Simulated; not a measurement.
# From PBEsol to G0W0: SnC (honeycomb monolayer)

Wanted: the gap of SnC (honeycomb monolayer) with a many-body correction, and the time that it takes.

Calculated with an electronic-structure code; PBEsol, then G0W0 on it, plane waves, PAW.

## Step 1: Set-up

The cell holds 2 atoms: 1 Sn and 1 C. Cell: a = 3.556 Å, b = 3.556 Å, c = 23.200 Å, α = 90.0°, β = 90.0°, γ = 120.0°. Vacuum lies along c.

The structure was relaxed with PBEsol-D3(BJ). The runs that relaxed it are not among those shown. The Coulomb interaction is cut off across the vacuum.

The logs state that the PAW files were generated under PBE.

## Step 2: The PBEsol band structure

Levels along a band path and on the mesh show where this functional puts the band edges.

This step: DFT, PBEsol, plane waves, PAW; PAW set soft_1.

File input.yaml:

```yaml
crystal:
  lattice:
    - [3.5557480659, 0.0, 0.0]
    - [-1.7778740329, 3.0793681545, 0.0]
    - [0.0, 0.0, 23.2]
  atoms:
    - { symbol: Sn, position: [0.3333333333, 0.6666666667, 0.5] }
    - { symbol: C, position: [0.6666666667, 0.3333333333, 0.5] }
  periodic: [true, true, false]
kpoints:
  mp_grid: { grid: [6, 6, 1] }
  band_path:
    path:
      - [0, 0, 0]
      - [0.5, 0, 0]
      - [0.3333333333333, 0.3333333333333, 0]
      - [0, 0, 0]
    npoints: 10
hamiltonian:
  xc: pbesol
  pseudopotentials: { kind: paw, paw: { folder: soft_1 }, xc_functional: pbe }
scf:
  occupations: { method: fermi_dirac, width: 0.02 }
  n_extra_bands: 4
output:
  eigenvalues: true
  write_density: true
  write_potential: true
  elf: true
  volumetric_format: npy
```

Started as:

```bash
dft run input.yaml --threads 8 --pin off --max-ram 17510MiB --backend cpu --events-out ev --progress --plain --runs-dir out
```

Numbers of over 12 decimals in the logs are rounded to 6 here.

The program printed:

```text
scf.n_extra_bands = 4 over 9 filled bands (N_el = 18.0): the run solves 13 bands
Engine: dft, x86_64-unknown-linux-gnu
Pseudopotentials: kind: paw
Pseudopotential: Sn, paw, valence charge 14, recommended cutoff 420 eV (normal), soft_1/Sn.paw
Pseudopotential: C, paw, valence charge 4, recommended cutoff 420 eV (normal), soft_1/C.paw
Functional definition: PBEsol
  exchange = pbesol_x
  correlation = pbesol_c
Crystal: 2 atoms, lattice volume = 254.027 Å³
Basis set: ecut = 420 eV, 4907 PW (Γ)
Bands: 13, of which v1, the nominal top of the filled ones, is band 9 counted from 1 (8 counted from 0)
Symmetry: 12 space group operations
Space group: P-6m2 (ITA 187), of the structure as read, at distance tolerance 6.3e-5 Å
k-points: 7 of 36 (time reversal used)
Non-local potential: Sn, projectors of the file, l = 0: 2, l = 1: 2, l = 2: 2, l = 3: 1
Non-local potential: C, projectors of the file, l = 0: 2, l = 1: 2, l = 2: 1
PAW form: soft (Blöchl's): semilocal exchange-correlation on the pseudo side does not see the compensation charge
PAW frozen core: Sn, regenerated for the run's functional, and the local potential with it (the file was generated under x = pbe(κ = 0.804, μ = 0.219515), c = pbe(β = 0.066725))
PAW frozen core: C, regenerated for the run's functional, and the local potential with it (the file was generated under x = pbe(κ = 0.804, μ = 0.219515), c = pbe(β = 0.066725))
PAW one-centre angular grid: Sn, 590 points (default); XC on 64 Gauss nodes
PAW one-centre angular grid: C, 110 points (default); XC on 64 Gauss nodes
Initial density: superposition of atomic densities (neutral atoms: chi_scale 0, normalization atom)
Initial wavefunctions: pseudopotential atomic-orbital guess
Functional: x = pbesol(κ = 0.804, μ = 0.123457), c = pbesol(β = 0.046)
SCF iter   1: F=—  HF=-6196.218513 eV  |F-HF|=—  |Δ(HF+E_count)|=         —  Δρ=4.52e-2  dr2=9.25e0  ethr=3.10e-3  ⟨swp⟩=11.9  Hψ=878  notcnv=0
preconditioner: auto → none  [insulator: Δε(μ)=2.291 eV  Ē_g=18.774 eV  σ=0.020 eV  W_gap=1.00  n_scr=12 (ndim 8)  ℏωp=9.9 eV  f_vac=0.771  D(μ)=0.00/eV (n_scr^D=0)  ε∞_Penn≈1.3]
SCF iter   2: F=—  HF=-6194.739249 eV  |F-HF|=—  |Δ(HF+E_count)|=    1.48e0  Δρ=3.39e-2  dr2=3.74e0  ethr=3.10e-3  ⟨swp⟩=5.1  Hψ=347  notcnv=0
SCF iter   3: F=—  HF=-6193.800939 eV  |F-HF|=—  |Δ(HF+E_count)|=   9.38e-1  Δρ=6.50e-3  dr2=7.24e-2  ethr=3.10e-3  ⟨swp⟩=4.1  Hψ=271  notcnv=0
SCF iter   4: F=—  HF=-6193.793601 eV  |F-HF|=—  |Δ(HF+E_count)|=   7.34e-3  Δρ=2.38e-3  dr2=1.33e-2  ethr=4.02e-4  ⟨swp⟩=4.1  Hψ=209  notcnv=0
SCF iter   5: F=—  HF=-6193.789141 eV  |F-HF|=—  |Δ(HF+E_count)|=   4.46e-3  Δρ=7.93e-4  dr2=1.53e-3  ethr=7.39e-5  ⟨swp⟩=3.6  Hψ=200  notcnv=0
SCF iter   6: F=—  HF=-6193.788812 eV  |F-HF|=—  |Δ(HF+E_count)|=   3.29e-4  Δρ=1.17e-4  dr2=2.44e-5  ethr=8.49e-6  ⟨swp⟩=3.1  Hψ=202  notcnv=0
SCF iter   7: F=—  HF=-6193.788804 eV  |F-HF|=—  |Δ(HF+E_count)|=   8.08e-6  Δρ=5.01e-5  dr2=5.31e-6  ethr=1.36e-7  ⟨swp⟩=3.4  Hψ=221  notcnv=0
SCF iter   8: F=—  HF=-6193.788802 eV  |F-HF|=—  |Δ(HF+E_count)|=   2.03e-6  Δρ=1.57e-5  dr2=5.30e-7  ethr=2.95e-8  ⟨swp⟩=2.9  Hψ=180  notcnv=0
SCF iter   9: F=-6193.788802 eV  HF=-6193.788802 eV  |F-HF|=1.88e-8  |Δ(HF+E_count)|=   2.07e-7  Δρ=4.05e-6  dr2=3.09e-8  ethr=5.56e-10  ⟨swp⟩=6.7  Hψ=494  notcnv=0
SCF 1 converged in 9 iterations: F = -6193.788802 eV  dr2 = 3.09e-8
  greatest PAW one-centre occupation: 0.992 electrons in one spin orbital (limit 2), on the Sn atom at site 0 (counted from 0), in its partial waves of l = 2
NSCF: frozen V_eff on 31 k-points
WARN: The output density's exchange-correlation potential varies sharply where the density is thin. Do not read a vacuum level from v_tot or v_xc, or from such a field of the output density. On a cell that repeats whose density bears no net charge and no dipole along the vacuum's axis use v_es (v_loc + v_h of the components); under efield.dipole_correction with no amplitude use v_es + v_field, which holds any externa [...]
SCF converged after 9 iterations
Free energy (F): -6193.788802 eV
Harris-Foulkes:  -6193.788802 eV  (|F-HF|=1.88e-8)
Internal energy: -6193.788802 eV  (E = F + TS)
E sigma→0 (E₀):  -6193.788802 eV
Fermi energy:    -4.027098 eV
--- Per-component energies (eV) ---
  E_band       = -333.490880
  E_kinetic    = 252.455586
  E_local      = -15032.639655  (includes V_loc(G=0)·N_el)
  E_nonlocal   = 170.999726
  E_hartree    = 7372.354830
  E_xc         = -169.468048
  E_vxc        = -135.722521  (∫ρ·V_xc dr)
  E_paw        = -4393.308117  (= ΣΔE_a)
  E_vpaw       = -333.293403  (= ΣTr[D̂ρ^β])
  E_aug_tail   = 0.000322  (compensation charges beyond the density's cutoff)
  E_ewald      = 5605.510614
  E_core_change = 0.305940  (= ΣΔE_core)
  E_smearing   = -0.000000  (= −TS)
  E_closure    = -0.000000  (closes the sum)
  Σ components = -6193.788802   (vs F -6193.788802, Δ=0.00e0)
--- Band table (eV; the first three rows and the last of 7) ---
  k-point 0: bands = [... 5 lower, -17.0771, -7.6958, -5.2198, -5.2198, -3.4537, -0.5281 (-0.5325°), -0.5072, 0.6082]
  k-point 1: bands = [... 5 lower, -16.7155, -7.3638, -7.2827, -5.8387, -2.2308, -0.3495 (-0.3505°), -0.0228, 0.8018]
  k-point 2: bands = [... 5 lower, -15.6725, -10.2559, -6.8076, -6.1621, -1.6973, -1.1998, 0.6754, 1.6387]
  k-point 6: bands = [... 5 lower, -14.1019, -11.8351, -9.3818, -4.6144, -2.5402, 0.7164, 1.7690, 2.7285]
  ° read free of the cell's end (the report's vacuum.weakly_bound_levels)
```

It took 1.1 s on 8 threads of AMD EPYC 7B13 (Zen 3), shared host; peak memory 0.54 GiB.

In the SCF lines HF is the Harris–Foulkes energy and dr2 the Hartree energy of the density residual, in eV; the loop may stop once dr2 is under the threshold and the program's other checks hold. Hψ counts applications of the Hamiltonian.

This step gave:

```yaml
filled_bands: 9
gap: 1.161 eV
valence_top_at: K
conduction_bottom_at: Γ
least_direct_gap: 1.766 eV
cell_height: 23.2 Å
thickness_between_outer_atoms: 0 Å
ionisation_potential_top_face: 4.614 eV
electron_affinity_top_face: 3.454 eV
```

Over mesh and path the gap is 1.161 eV, from k = (0.333, 0.333, 0.000) to k = Γ. The least direct gap found is 1.766 eV, at k = Γ. The program's warnings for this run: xc potential rough in thin density.

Electronic bands along the path, in eV, zero at the top of the highest nominally filled band:

```csv
point,band 6,band 7,band 8,band 9,band 10,band 11,band 12,band 13
Γ,-12.46,-3.08,-0.61,-0.61,1.16,4.09,4.11,5.22
halfway,-11.66,-4.23,-2.18,-1.74,2.81,4.07,4.88,5.68
M,-10.04,-7.35,-2.60,-0.57,2.24,2.84,6.52,7.45
halfway,-9.83,-7.24,-3.78,-0.35,2.22,4.24,6.69,7.00
K,-9.49,-7.22,-4.77,0.00,2.07,5.33,6.38,7.34
halfway,-11.39,-4.66,-2.53,-1.89,3.52,3.87,5.43,5.92
Γ,-12.46,-3.08,-0.61,-0.61,1.16,4.09,4.11,5.22
```

The electronic bands as a text plot (rows in eV, shown from -8.0 to 5.2 only):

```
    4.9 |+      ++++++               +++   ++++       +++++     +
    4.4 | ++++++++                 ++          +++    ++++++++++
    3.8 |+        ++++            +               ++++          +
    3.3 |             ++       +++                ++++
    2.7 |       +++++++++++++++              +++++    +++++
    2.2 |     ++          +++++++++++++++++++              ++
    1.6 | ++++                                               +++
    1.1 |+                                                      +
    0.5 |
    0.0 |                           *********
   -0.6 |***              **********         **              ****
   -1.1 | ******        **                     ***       *******
   -1.7 |   **  ********                          *******  **
   -2.2 |     **  ********                            ***
   -2.8 |   ******        ******                    **   *******
   -3.3 |***    **              ***               **            *
   -3.9 |                          **          ***    ***
   -4.4 |         **                 ***   ****     **
   -5.0 |           **                  ***
   -5.5 |                                         **
   -6.1 |             **                       ***
   -6.6 |               **                   **
   -7.2 |                 *******************
   -7.7 |
         Γ                   M           K                      Γ
```

ELF in the ca plane at fractional y = 0.333, with atoms of C within 0.2 Å of it. It is the smooth field of the valence electrons, not physical close to the nuclei.

Ten even steps from '0' (0.00) to '9' (0.78), each cell a mean:
```
00000000000000001246889886421000000000000000
00000000000000001368998998642000000000000000
00000000000000012469951599742100000000000000
00000000000000002468974799642100000000000000
00000000000000001357999997531000000000000000
00000000000000000235666665321000000000000000
00000000000000000123333333210000000000000000
00000000000000000123333333210000000000000000
00000000000000000124444444310000000000000000
```
Columns run along c (16.0 Å, from fractional 0.16 to 0.84 of the cell), rows up along a (3.6 Å). Atoms in or near the plane, at fractional coordinates: C at (0.50, 0.67).

Electrostatic potential energy in the ca plane at fractional y = 0.333, with atoms of C within 0.2 Å of it. With pseudopotentials it is smooth inside the atoms' cores, unlike the true potential.

Ten even steps from '0' (-15 eV) to '9' (0 eV), each cell a mean:
```
99999999999999999999753579999999999999999999
99999999999999999999500059999999999999999999
99999999999999999999300029999999999999999999
99999999999999999999400039999999999999999999
99999999999999999999721279999999999999999999
99999999999999999998754578999999999999999999
99999999999999999987520257899999999999999999
99999999999999999987510147899999999999999999
99999999999999999998642468999999999999999999
```
Columns run along c (16.0 Å, from fractional 0.16 to 0.84 of the cell; values clipped at the 3rd and 97th percentile), rows up along a (3.6 Å). Atoms in or near the plane, at fractional coordinates: C at (0.50, 0.67).

## Step 3: The quasiparticle correction

G0W0 replaces the xc potential by a self-energy built once from the orbitals of the start. Levels are corrected in the window of bands that the input names, at points of the mesh.

This step: G0W0 on PBEsol, plane waves, PAW; PAW set soft_1.

input.yaml, the sections that differ from step 2:

```yaml
kpoints:
  mp_grid: { grid: [6, 6, 1] }
scf:
  occupations: { method: fixed }
  convergence: { dr2_threshold: 1.0e-10 }
gw:
  n_empty_bands: 374
  ecut_chi: 75.0
  qp_bands: [v2, c2]
  qp_kpoints: band_edges
  screening: { model: contour_deformation }
# crystal, hamiltonian: as in step 2
# output: removed
```

The program printed:

```text
[...]
Crystal: 2 atoms, lattice volume = 254.027 Å³
Basis set: ecut = 420 eV, 4907 PW (Γ)
Bands: 13, of which v1, the nominal top of the filled ones, is band 9 counted from 1 (8 counted from 0)
Symmetry: 12 space group operations
[...]
k-points: 7 of 36 (time reversal used)
[...]
SCF iter   1: F=—  HF=-6196.218537 eV  |F-HF|=—  |Δ(HF+E_count)|=         —  Δρ=4.52e-2  dr2=9.25e0  ethr=3.10e-3  ⟨swp⟩=7.6  Hψ=606  notcnv=0  defer=13
[...]
SCF iter  11: F=-6193.788802 eV  HF=-6193.788802 eV  |F-HF|=2.27e-11  |Δ(HF+E_count)|=  1.24e-10  Δρ=6.38e-8  dr2=1.69e-11  ethr=1.00e-12  ⟨swp⟩=12.0  Hψ=587  notcnv=0
SCF 1 converged in 11 iterations: F = -6193.788802 eV  dr2 = 1.69e-11
[...]
NSCF: frozen V_eff on 7 k-points
G₀W₀ screening: q 1/7
[... further progress lines ...]
SCF converged after 11 iterations
Free energy (F): -6193.788802 eV
[...]
Internal energy: -6193.788802 eV  (E = F + TS)
E sigma→0 (E₀):  -6193.788802 eV
Fermi energy:    -4.614515 eV
[...]
--- Band table (eV; the first three rows and the last of 7) ---
  k-point 0: bands = [... 5 lower, -17.0773, -7.6959, -5.2200, -5.2200, -3.4538, -0.5282 (-0.5325°), -0.5073, 0.6081]
  k-point 1: bands = [... 5 lower, -16.7157, -7.3639, -7.2828, -5.8388, -2.2310, -0.3496 (-0.3506°), -0.0229, 0.8018]
  k-point 2: bands = [... 5 lower, -15.6727, -10.2561, -6.8077, -6.1623, -1.6974, -1.2000, 0.6753, 1.6386]
  k-point 6: bands = [... 5 lower, -14.1020, -11.8353, -9.3819, -4.6145, -2.5403, 0.7163, 1.7689, 2.7284]
  ° read free of the cell's end (the report's vacuum.weakly_bound_levels)
--- G₀W₀: contour deformation, 7 samples at zero and on the imaginary axis and 3 off it, 36 q-points, 374 empty bands' worth ---
  eigenvalues of the whole cell's RPA ε∞ on this k-mesh (on a slab, of 1 + 4πα/V) = 1.1182, 3.1742, 3.1742; static W/v taken at q = 0 is 0.543358
  gw.qp_kpoints: band_edges: 6 of 7 stored k-points solved, in 1 pass; an edge of the gap read off the rows below is read off those points alone
    valence top: of the k-points left out ik 5 came nearest to being solved in a further pass, in band 9 (counted from 1, as in the quasiparticle table): it holds the edge there only if its correction is more favourable than any solved in that band by at least 0.633 eV; those differ by 0.184 eV
    conduction bottom: of the k-points left out ik 5 came nearest to being solved in a further pass, in band 10 (counted from 1, as in the quasiparticle table): it holds the edge there only if its correction is more favourable than any solved in that band by at least 1.159 eV; those differ by 0.271 eV
    ik  band        ε_KS         Σx   Σc(E_QP)       V_xc       Z   E_QP_lin       E_QP  E_QP is
     0     8     -5.2200   -18.9266     1.7470   -16.8034  0.7102    -5.6022    -5.5961  root
     0     9     -5.2200   -18.9266     1.7470   -16.8034  0.7102    -5.6022    -5.5961  root
     0    10     -3.4538    -9.8520    -3.3292   -13.8984  0.7291    -2.7116    -2.7366  root
     0    11     -0.5282    -1.8642    -1.8398    -3.8578  0.8285    -0.3737    -0.3744  root
     1     8     -7.2828   -14.5630     2.7740   -11.2431  0.6278    -7.8560    -7.8287  root
     1     9     -5.8388   -18.5714     1.9339   -16.2260  0.7044    -6.2579    -6.2503  root
     1    10     -2.2310    -8.6132    -3.3964   -12.6702  0.7224    -1.5481    -1.5704  root
     1    11     -0.3496    -3.7368    -2.8529    -6.9657  0.7340     0.0292     0.0262  root
     2     8     -6.8077   -18.1971     2.2882   -15.4577  0.6916    -7.2697    -7.2589  root
     2     9     -6.1623   -14.5300     2.1037   -11.8744  0.6703    -6.7351    -6.7141  root
     2    10     -1.6974    -8.8904    -3.8537   -13.4831  0.7222    -0.9278    -0.9584  root
     2    11     -1.2000    -7.0730    -3.6878   -11.3278  0.6962    -0.6121    -0.6330  root
     3     8     -7.2129   -18.0591     2.4405   -15.1566  0.6853    -7.6864    -7.6751  root
     3     9     -5.1872   -14.9998     1.6780   -12.8403  0.6877    -5.6802    -5.6687  root
     3    10     -2.3738    -6.8745    -3.2011   -10.5522  0.7288    -1.8863    -1.8971  root
     3    11     -1.7730    -9.3230    -3.8862   -13.9720  0.7258    -0.9783    -1.0102  root
     4     8     -7.1490   -17.8283     2.3068   -15.0561  0.6855    -7.6264    -7.6145  root
     4     9     -6.5071   -14.5148     2.3046   -11.6502  0.6581    -7.0896    -7.0671  root
     4    10     -1.0956    -7.5029    -3.7214   -11.8619  0.7125    -0.4309    -0.4581  root
     4    11     -0.7459    -6.7165    -3.8448   -11.1304  0.6835    -0.1550    -0.1767  root
     6     8     -9.3819   -17.1110     3.2295   -13.4151  0.6287    -9.8690    -9.8483  root
     6     9     -4.6145   -15.4657     1.4576   -13.6021  0.6900    -5.0277    -5.0204  root
     6    10     -2.5403    -6.9125    -3.2554   -10.6356  0.7306    -2.0624    -2.0727  root
     6    11      0.7163    -8.6829    -5.0127   -14.4767  0.6514     1.5493     1.4975  root
```

Run time: 51 s. Hardware: 8 threads; peak memory 4.6 GiB; 6 min of CPU time.

Numbers from this step:

```
bands summed                                    : 383
plane waves in the screening matrix             : 399
q-points in the mesh                            : 36
G0W0 gap over the corrected points              : 2.284 eV
k of the valence top                            : 0.3333, 0.3333, 0
k of the conduction bottom                      : 0, 0, 0
starting gap on the mesh                        : 1.161 eV
Z at the valence top                            : 0.6900
Z at the conduction bottom                      : 0.7291
least direct G0W0 gap over the corrected points : 2.860 eV
```

Over 6 of 7 irreducible mesh points the G0W0 gap is 2.284 eV, from k = (0.333, 0.333, 0.000) to k = Γ. The PBEsol gap of this run on the mesh is 1.161 eV. The two states that bound the G0W0 gap lie that far apart at the start, so the correction of the gap is 2.284 − 1.161 = +1.123 eV.

Labels follow the order of the start: v1 is the top filled band, c1 the lowest empty one; levels that stay degenerate share a row, the window can cut a multiplet, doubted levels are not marked in this list, bands outside the window were not corrected, and the list may be a part of the corrected levels. The levels before and after the correction (eV, zero at the valence-band top of each column):

```csv
,conduction bottom,valence top
Kohn-Sham,1.16,0.00
G0W0,2.28,0.00
```

```csv
,level,occupation,energy (eV)
Kohn-Sham,Γ v2-v1,2,-0.605
Kohn-Sham,Γ c1,0,1.161
Kohn-Sham,Γ c2,0,4.086
Kohn-Sham,(0.333 0.333 0) v2,2,-4.767
Kohn-Sham,(0.333 0.333 0) v1,2,0.000
Kohn-Sham,(0.333 0.333 0) c1,0,2.074
Kohn-Sham,(0.333 0.333 0) c2,0,5.331
G0W0,Γ v2-v1,2,-0.576
G0W0,Γ c1,0,2.284
G0W0,Γ c2,0,4.646
G0W0,(0.333 0.333 0) v2,2,-4.828
G0W0,(0.333 0.333 0) v1,2,0.000
G0W0,(0.333 0.333 0) c1,0,2.948
G0W0,(0.333 0.333 0) c2,0,6.518
```

The parts of the quasiparticle energy for the two states that bound the G0W0 gap, in eV on the run's own scale (QP = start + Σx + Σc − Vxc, with Σc at the quasiparticle energy):

```csv
edge,k,band,start,Σx,Σc,Vxc,Z,QP
valence top,"(0.333, 0.333, 0.000)",9,−4.614,−15.466,1.458,−13.602,0.690,−5.020
conduction bottom,Γ,10,−3.454,−9.852,−3.329,−13.898,0.729,−2.737
```

[end of part 1 of 2]

[Paths, hosts, dates, memory and timing lines, banners, echoed tables and standing remarks are left out of the program output.]

[Logs are printed without paths, hosts, clocks, repeated set-up lines and the standing remarks that a program may print on its own settings, such as how far it seeks lower states.]

[Runs of the session that timed out or met a known fault of the program may be left out.]

[Cells called generated may have been cut or substituted from an entry of the Crystallography Open Database or the Materials Project.]

[Hosts, paths, dates, database ids (printed as entryN), source tags and the programs' standing remarks are cut or masked in the printed files.]
